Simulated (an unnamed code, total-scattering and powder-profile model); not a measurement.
# Local structure from G(r)

The sample is crystalline NaFe. G(r) = 4πr[ρ(r) − ρ₀] is calculated in real space: each pair gives a Gaussian of variance (Ui + Uj)(1 − δ₂/r² + Qbroad²r²) and weight bi bj/⟨b⟩², damped by exp(−(Qdamp r)²/2) and cut at Qmax. Settings: X-ray weights (bi = Z), Uiso Fe 0.0102, Na 0.0133 Å², Qmax 22 Å⁻¹, Qdamp 0.045 Å⁻¹, Qbroad 0 Å⁻¹, δ₂ 1 Å², r up to 12.0 Å.

r in Å, G in Å⁻²: 0.90 -0.6, 1.00 -0.6, 1.10 -0.7, 1.20 -0.8, 1.30 -0.8, 1.40 -0.9, 1.50 -1.0, 1.60 -1.0, 1.70 -1.1, 1.80 -1.1, 1.90 -1.1, 2.00 -0.9, 2.10 -0.1, 2.20 1.1, 2.30 1.5, 2.40 0.9, 2.50 0.1, 2.60 -0.7, 2.70 -1.2, 2.80 -1.0, 2.90 0.1, 3.00 1.9, 3.10 2.9, 3.20 2.6, 3.30 1.4, 3.40 0.2, 3.50 -0.7, 3.60 -1.5, 3.70 -1.8, 3.80 -1.8, 3.90 -1.6, 4.00 -1.3, 4.10 -1.1, 4.20 -1.1, 4.30 -1.4, 4.40 -1.5, 4.50 -1.2, 4.60 -0.6, 4.70 0.2, 4.80 1.5, 4.90 2.8, 5.00 3.4, 5.10 2.6, 5.20 0.9, 5.30 -0.4, 5.40 -1.1, 5.50 -1.4, 5.60 -1.2, 5.70 -0.3, 5.80 0.4, 5.90 0.3, 6.00 0.4, 6.10 1.1, 6.20 1.7, 6.30 1.1, 6.40 0.1, 6.50 -0.4, 6.60 -0.6, 6.70 -0.6, 6.80 -0.6, 6.90 -0.8, 7.00 -1.0, 7.10 -1.0, 7.20 -1.1, 7.30 -1.1, 7.40 -0.6, 7.50 0.5, 7.60 1.4, 7.70 1.6, 7.80 1.7, 7.90 2.2, 8.00 1.9, 8.10 0.4, 8.20 -1.0, 8.30 -1.3, 8.40 -1.0, 8.50 -0.9, 8.60 -1.0, 8.70 -0.8, 8.80 -0.1, 8.90 0.1, 9.00 -0.7, 9.10 -1.5, 9.20 -1.3, 9.30 -0.2, 9.40 1.2, 9.50 1.6, 9.60 0.8, 9.70 -0.7, 9.80 -1.6, 9.90 -0.8, 10.00 0.9, 10.10 1.9, 10.20 1.6, 10.30 0.7, 10.40 0.1, 10.50 0.2, 10.60 0.3, 10.70 -0.1, 10.80 -0.9, 10.90 -1.8, 11.00 -2.2, 11.10 -1.5, 11.20 0.0, 11.30 1.4, 11.40 2.1, 11.50 1.7, 11.60 0.3, 11.70 -1.0, 11.80 -1.3

**Question.** Assign the peaks at low r and give the coordination.

| maximum (Å) | G (Å⁻²) | heaviest pairs near it |
| --- | --- | --- |
| 2.28 | 1.5 | Fe–Fe 2.262 Å, 2 per Fe on average |
| 3.12 | 3.0 | Fe–Na 3.061 to 3.168 Å, 6 per Fe on average |
| 4.14 | -1.0 | Fe–Fe 4.191 Å, 2 per Fe on average |

Weights bi bj/⟨b⟩² an atom pair: Fe–Fe 1.98, Fe–Na 0.84, Na–Na 0.35.

Further pairs under 3.3 Å, not among the heaviest above: Fe–Fe 2.495 Å, 1 per Fe; Na–Na 3.077 Å, 2 per Na; Na–Na 3.270 Å, 2 per Na.

Below the shortest distance G follows −4πρ₀r with ρ₀ = 0.0504 Å⁻³, a slope of -0.633 Å⁻³. The cut at Qmax adds ripples of period 2π/Qmax = 0.29 Å.

The structure:

Space group Cmcm (no. 63), a = 9.3111 Å, b = 6.8349 Å, c = 4.9894 Å.

```csv
site,atom,x,y,z
4c,Fe,1/2,0.7761,3/4
4a,Fe,0,0,0
8g,Na,0.6832,0.8453,1/4
```

A made-up structure: cell and coordinates come from a PBEsol relaxation of a made-up starting structure.

Cost of the run (unnamed code, cell relaxation, PBEsol, spin-polarised, NaFe, 8 atoms, k-mesh 5×5×5, cutoff 420 eV): 2.1 min of wall time on 4 threads of Arm Neoverse V2, shared host.

[Logs are printed without paths, hosts, clocks, repeated set-up lines and the standing remarks that a program may print on its own settings, such as how far it seeks lower states.]

[A formula made up here can match a known compound.]
